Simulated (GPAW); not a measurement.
## How BN (Qingsongite) absorbs and reflects light

Aim: the dielectric function of BN (Qingsongite), and the optical constants that follow from it.

Main program and level: GPAW 26.7.0; DFT, PBE, plane-wave PAW (GPAW data sets), scalar-relativistic, RPA, optical limit.

**1. Starting point**

Symmetry: F-43m, No. 216, cubic system. Conventional cell: a = 3.615 Å, b = 3.615 Å, c = 3.615 Å, α = 90.00°, β = 90.00°, γ = 90.00°. Nearest to N lie 4 B at 1.57 Å. Nearest to B lie 4 N at 1.57 Å. Farther neighbours and most contacts between anions are not listed.

Structure file:

```cif
data_structure
_symmetry_space_group_name_H-M 'F-43m'
_symmetry_Int_Tables_number 216
_cell_length_a 3.6150
_cell_length_b 3.6150
_cell_length_c 3.6150
_cell_angle_alpha 90.000
_cell_angle_beta 90.000
_cell_angle_gamma 90.000
_cell_volume 47.24
loop_
_atom_site_label
_atom_site_type_symbol
_atom_site_symmetry_multiplicity
_atom_site_Wyckoff_symbol
_atom_site_fract_x
_atom_site_fract_y
_atom_site_fract_z
_atom_site_occupancy
N1 N 4 c 0.25000 0.25000 0.25000 1
B1 B 4 a 0.00000 0.00000 0.00000 1
```

**2. Ground state**

First the ground state: is it a metal or has it a gap?

This step: DFT, PBE, plane-wave PAW (GPAW data sets), scalar-relativistic, ground state (GPAW 26.7.0).

Contents of gs.py:

```python
from ase import Atoms
from ase.dft.bandgap import bandgap
from gpaw import GPAW, PW, FermiDirac

atoms = Atoms(['N', 'B'],
              cell=[[0.000000000000, 1.807500000000, 1.807500000000],
                    [1.807500000000, 0.000000000000, 1.807500000000],
                    [1.807500000000, 1.807500000000, 0.000000000000]],
              scaled_positions=[[0.750000000000, 0.750000000000, 0.750000000000],
                                [0.000000000000, 0.000000000000, 0.000000000000]],
              pbc=[True, True, True])
atoms.calc = GPAW(mode=PW(500), xc='PBE', kpts={'size': (13, 13, 13), 'gamma': True},
                  occupations=FermiDirac(0.05), maxiter=150, txt='gs.txt')
print('energy (eV)', atoms.get_potential_energy())
print('Fermi level (eV)', atoms.calc.get_fermi_level())
print('valence electrons', atoms.calc.get_number_of_electrons())
print('gap (eV)', bandgap(atoms.calc, output=None)[0])
print('direct gap (eV)', bandgap(atoms.calc, direct=True, output=None)[0])
atoms.calc.write('gs.gpw')
```

The run is started by

```bash
$ OMP_NUM_THREADS=1 python gs.py
```

Numbers of over 12 decimals in the logs are rounded to 6 here.

Output:

```text
__  _  _
 | _ |_)|_||  |
 |__||  | ||/\| - 26.7.0

Versions:
  Python: 3.12.14
  ASE:    3.29.0
  Numpy:  2.5.5
  Scipy:  1.18.1
  Libxc:  7.0.0

Input parameters:
  mode=PW(ecut=500.0),
  kpts=MonkhorstPack(size=(13, 13, 13), gamma=True),
  maxiter=150,
  occupations=Occupations(name='fermi-dirac', width=0.05, fixmagmom=False),
  xc=XC(name='PBE')

Diagonalizing LCAO Hamiltonian
Converting LCAO to pw mode

               N

       B

Atoms  # Å, Bohr magnetons
|   | symbol |        x |        y |        z |    initial magnetic moments |
| 0 |      N | 2.711250 | 2.711250 | 2.711250 | ( 0.0000,  0.0000,  0.0000) |
| 1 |      B | 0.000000 | 0.000000 | 0.000000 | ( 0.0000,  0.0000,  0.0000) |

Unit cell  # Å
| periodic |        x |        y |        z |  lengths |    angles |
|      yes | 0.000000 | 1.807500 | 1.807500 | 2.556191 | 60.000000 |
|      yes | 1.807500 | 0.000000 | 1.807500 | 2.556191 | 60.000000 |
|      yes | 1.807500 | 1.807500 | 0.000000 | 2.556191 | 60.000000 |

Number of symmetries: 24
Symmetry operations  # r_c * U_cc + t_c -> r_c
|    | kind |            matrix            |
|  0 |  E   |  1, 0, 0,  0, 1, 0,  0, 0, 1 |
|  1 |  σ   |  1, 0, 0,  0, 0, 1,  0, 1, 0 |
|  2 |  σ   |  1, 0,-1,  0, 1,-1,  0, 0,-1 |
|  3 |  C3  |  1, 0,-1,  0, 0,-1,  0, 1,-1 |
|  4 |  C3  |  1,-1, 0,  0,-1, 1,  0,-1, 0 |
|  5 |  σ   |  1,-1, 0,  0,-1, 0,  0,-1, 1 |
|  6 |  σ   |  0, 1, 0,  1, 0, 0,  0, 0, 1 |
|  7 |  C3  |  0, 1, 0,  0, 0, 1,  1, 0, 0 |
|  8 |  C2  |  0, 1,-1,  1, 0,-1,  0, 0,-1 |
|  9 |  S4  |  0, 1,-1,  0, 0,-1,  1, 0,-1 |
| 10 |  C3  |  0, 0, 1,  1, 0, 0,  0, 1, 0 |
| 11 |  σ   |  0, 0, 1,  0, 1, 0,  1, 0, 0 |
| 12 |  S4  |  0, 0,-1,  1, 0,-1,  0, 1,-1 |
| 13 |  C3  |  0, 0,-1,  0, 1,-1,  1, 0,-1 |
| 14 |  S4  |  0,-1, 1,  1,-1, 0,  0,-1, 0 |
| 15 |  C2  |  0,-1, 1,  0,-1, 0,  1,-1, 0 |
| 16 |  C3  |  0,-1, 0,  1,-1, 0,  0,-1, 1 |
| 17 |  S4  |  0,-1, 0,  0,-1, 1,  1,-1, 0 |
| 18 |  S4  | -1, 1, 0, -1, 0, 1, -1, 0, 0 |
| 19 |  C3  | -1, 1, 0, -1, 0, 0, -1, 0, 1 |
| 20 |  C3  | -1, 0, 1, -1, 1, 0, -1, 0, 0 |
| 21 |  S4  | -1, 0, 1, -1, 0, 0, -1, 1, 0 |
| 22 |  σ   | -1, 0, 0, -1, 1, 0, -1, 0, 1 |
| 23 |  C2  | -1, 0, 0, -1, 0, 1, -1, 1, 0 |

BZ-sampling:
  Number of BZ points: 2197
  Number of IBZ points: 84

  Monkhorst-Pack size: [13, 13, 13]
  Monkhorst-Pack shift: [0, 0, 0]

K-points  # in reciprocal-cell coordinates
|     |                                coordinates |     weight |
|   0 | (  0.00000000,   0.00000000,   0.00000000) | 0.00045517 |
|   1 | (  0.07692308,   0.07692308,   0.00000000) | 0.00273100 |
|   2 | (  0.07692308,   0.07692308,   0.07692308) | 0.00364133 |
|   3 | (  0.15384615,   0.07692308,   0.07692308) | 0.00546199 |
|   4 | (  0.15384615,   0.15384615,   0.00000000) | 0.00273100 |
|   5 | (  0.15384615,   0.15384615,   0.07692308) | 0.01092399 |
|   6 | (  0.15384615,   0.15384615,   0.15384615) | 0.00364133 |
|   7 | (  0.23076923,   0.15384615,   0.07692308) | 0.01092399 |
|   8 | (  0.23076923,   0.15384615,   0.15384615) | 0.01092399 |
|   9 | (  0.23076923,   0.23076923,   0.00000000) | 0.00273100 |
| ... |                                            |            |
|  83 | (  0.46153846,   0.46153846,   0.46153846) | 0.00364133 |

Plane wave coefficients: 310
Cutoff: 500.0 eV

Spin-components: 1 (collinear spins)
Bands:           8
Projectors:      10
Spin-degeneracy: 2
Datatype:        complex128

Parallelization:
  kpt:    1
  domain: 1
  band:   1

Density:
  Valence electrons: 8.0
  Components: 1
  Grid points: [14 14 14]
  Charge: 0.0  # |e|

Potential:
  Grid points: [14 14 14]

species:
  N:
    name:    Nitrogen
    id:
    Z:       7.0
    valence: 5
    core:    2
    charge:  0.0  # [|e|]
    compensation charges:
      type: gauss
      rc: 0.18  # [Å]
      lmax: 2
    cutoffs:
      filter: 1.11  # [Å]
      core: 0.96  # [Å]
    projectors
    | kind |    occ | energy [eV] | rcut [Å] |
    |   2s |  2.000 |     -18.583 |    0.603 |
    |   2p |  3.000 |      -7.089 |    0.529 |
    |    s |        |       8.629 |    0.603 |
    |    p |        |      20.123 |    0.529 |
    |    d |        |       0.000 |    0.577 |

    Using partial waves for N as LCAO basis

  B:
    name:    Boron
    id:
    Z:       5.0
    valence: 3
    core:    2
    charge:  0.0  # [|e|]
    compensation charges:
      type: gauss
      rc: 0.20  # [Å]
      lmax: 2
    cutoffs:
      filter: 1.14  # [Å]
      core: 1.38  # [Å]
    projectors
    | kind |    occ | energy [eV] | rcut [Å] |
    |   2s |  2.000 |      -9.443 |    0.635 |
    |   2p |  1.000 |      -3.606 |    0.635 |
    |    s |        |      17.768 |    0.635 |
    |    p |        |      23.605 |    0.635 |
    |    d |        |       0.000 |    0.635 |

    Using partial waves for B as LCAO basis

Reference energy: -2151.211071  # eV

eigensolver:
  PPCG
  Converge bands: occupied
  niter=2

density mixing:
  MSR1-Mixer
  Pratt-step length: 0.05
  Maximum mixing coefficient: 0.75
  Old densities: 10
  SVD Regularization: 0.005
  Good broyden scale: 1.0
  Trust region scale: 1.0
  Backstep threshold: 4.0
  History deletion threshold: 6.0
  Fourier metric: weight=20.0, sigma=0.015

occupation numbers:
  Fermi-Dirac:
    width: 0.0500  # eV

poisson solver:
  ecut: 4000.0  # eV

xc functional:
  name: PBE with 2 nearest neighbor stencil

convergence criteria:
- Maximum [total energy] change in last 3 cyles: 0.0005 eV / valence electron
- Maximum integral of absolute [dens]ity change: 0.0001 electrons / valence electron
- Maximum integral of absolute [eigenst]ate change: 4e-08 eV^2 / valence electron
maximum number of iterations: 150

SCF iterations
|iter     |      energy | eigst |  dens |
|iter:   1||  -17.614525 | +0.08 |       |
|iter:   2||  -17.468680 | -1.99 | -0.76 |
|iter:   3||  -16.894863 | -1.13 | -0.80 |
|iter:   4||  -16.887735 | -2.85 | -1.40 |
|iter:   5||  -16.887258 | -3.31 | -1.84 |
|iter:   6||  -16.887314c| -5.24 | -2.59 |
|iter:   7||  -16.887314c| -6.69 | -3.58 |
|iter:   8||  -16.887314c| -8.64c| -4.30c|

Converged in 8 steps
SCF loop duration: 7.133 s (0.892 s/step)
Energy contributions relative to reference atoms: (reference = -2151.211071)

Energy contributions:
  Kinetic:          13.140016
  Coulomb:         -11.821937
  Zero:             -0.061660
  External:          0.000000
  Xc:              -18.143733
  Entropy:           0.000000
  Spinorbit:         0.000000
  ----------------------------
  Free energy:     -16.887314
  Extrapolated:    -16.887314

dipole moment: (-3.793066, -3.793066, -3.793066)  # |e|*Ang

Fermi level: 12.335
Eigenvalues  # (at kpt = [0.000, 0.000, 0.000])
| band index |      eig [eV] | occ [0-2] |
|          0 |       -10.186 |     2.000 |
|          1 |        10.142 |     2.000 |
|          2 |        10.142 |     2.000 |
|          3 |        10.142 |     2.000 |
|          4 |        18.937 |     0.000 |
|          5 |        18.937 |     0.000 |
|          6 |        18.937 |     0.000 |
|          7 |        20.368 |     0.000 |

Gap: 4.476 eV
Transition (v -> c):
  (s=0, k=0, n=3, [0.00, 0.00, 0.00]) -> (s=0, k=77, n=4, [0.46, 0.46, 0.00])
Direct/indirect transitions are different
Direct gap: 8.795 eV
Transition at: (s=0, k=0, n=3, [0.00, 0.00, 0.00])

--- standard output ---
energy (eV) -16.887314
Fermi level (eV) 12.335207
valence electrons 8.0
gap (eV) 4.476185
direct gap (eV) 8.794586
```

Run time: 11 s. Hardware: 1 thread of Arm Neoverse N1, shared host; peak memory 0.12 GiB.

This step gave:

```
energy                 : -16.89 eV
Fermi energy           : 12.34 eV
gap on the k-mesh      : 4.476 eV
direct gap on the mesh : 8.795 eV
electrons              : 8
```

There is a gap, 4.48 eV on this mesh (points off the mesh can give less), so no carriers' term is needed.

**3. Bands for the response**

At the fixed density, many empty bands are solved on the mesh of the response, since the spectrum sums over them.

This step: DFT, PBE, plane-wave PAW (GPAW data sets), scalar-relativistic, bands at fixed density (GPAW 26.7.0).

Contents of nscf.py:

```python
from ase.dft.bandgap import bandgap
from gpaw import GPAW, FermiDirac

calc = GPAW('gs.gpw').fixed_density(kpts={'size': (22, 22, 22), 'gamma': True}, nbands=24, convergence={'bands': 18},
                                    occupations=FermiDirac(0.001), txt='nscf.txt')
print('gap (eV)', bandgap(calc, output=None)[0])
print('direct gap (eV)', bandgap(calc, direct=True, output=None)[0])
print('top band over the Fermi level (eV)', min(calc.get_eigenvalues(kpt=k)[17] for k in range(len(calc.get_ibz_k_points()))) - calc.get_fermi_level())
calc.write('full.gpw', mode='all')
```

The run is started by

```bash
$ OMP_NUM_THREADS=1 python nscf.py
```

Output:

```text
Diagonalizing LCAO Hamiltonian
Converting LCAO to pw mode
convergence criteria:
- Maximum integral of absolute [eigenst]ate change: 4e-08 eV^2 / valence electron
maximum number of iterations: 150

SCF iterations
|iter     |      energy | eigst |  dens |
|iter:   1||             | +3.21 |       |
|iter:   2||             | +1.40 |       |
|iter:   3||             | -0.95 |       |
|iter:   4||             | -2.68 |       |
|iter:   5||             | -4.63 |       |
|iter:   6||             | -6.21 |       |
|iter:   7||             | -7.43c|       |
SCF steps: 7
  __  _  _
 | _ |_)|_||  |
 |__||  | ||/\| - 26.7.0

Versions:
  Python: 3.12.14
  ASE:    3.29.0
  Numpy:  2.5.5
  Scipy:  1.18.1
  Libxc:  7.0.0

Input parameters:
  mode=PW(ecut=500.0),
  convergence={'bands': 18},
  gpts=array([14, 14, 14]),
  kpts=MonkhorstPack(size=(22, 22, 22), gamma=True),
  maxiter=150,
  nbands=24,
  occupations=Occupations(name='fermi-dirac', width=0.001, fixmagmom=False),
  parallel={},
  xc=XC(name='PBE')

--- standard output ---
gap (eV) 4.401295
direct gap (eV) 8.794586
top band over the Fermi level (eV) 42.397717
```

Wall time 63 s (1 thread); peak memory 0.19 GiB.

Numbers from this step:

```
gap on the k-mesh : 4.401 eV
```

(Continued in part 2 of 2.)

[Machine, clock and banner lines and Python warnings are left out of the logs.]

[Logs are printed without paths, hosts, clocks, repeated set-up lines and the standing remarks that a program may print on its own settings, such as how far it seeks lower states.]

[Hosts, paths, dates, database ids (printed as entryN), source tags and the programs' standing remarks are cut or masked in the printed files.]
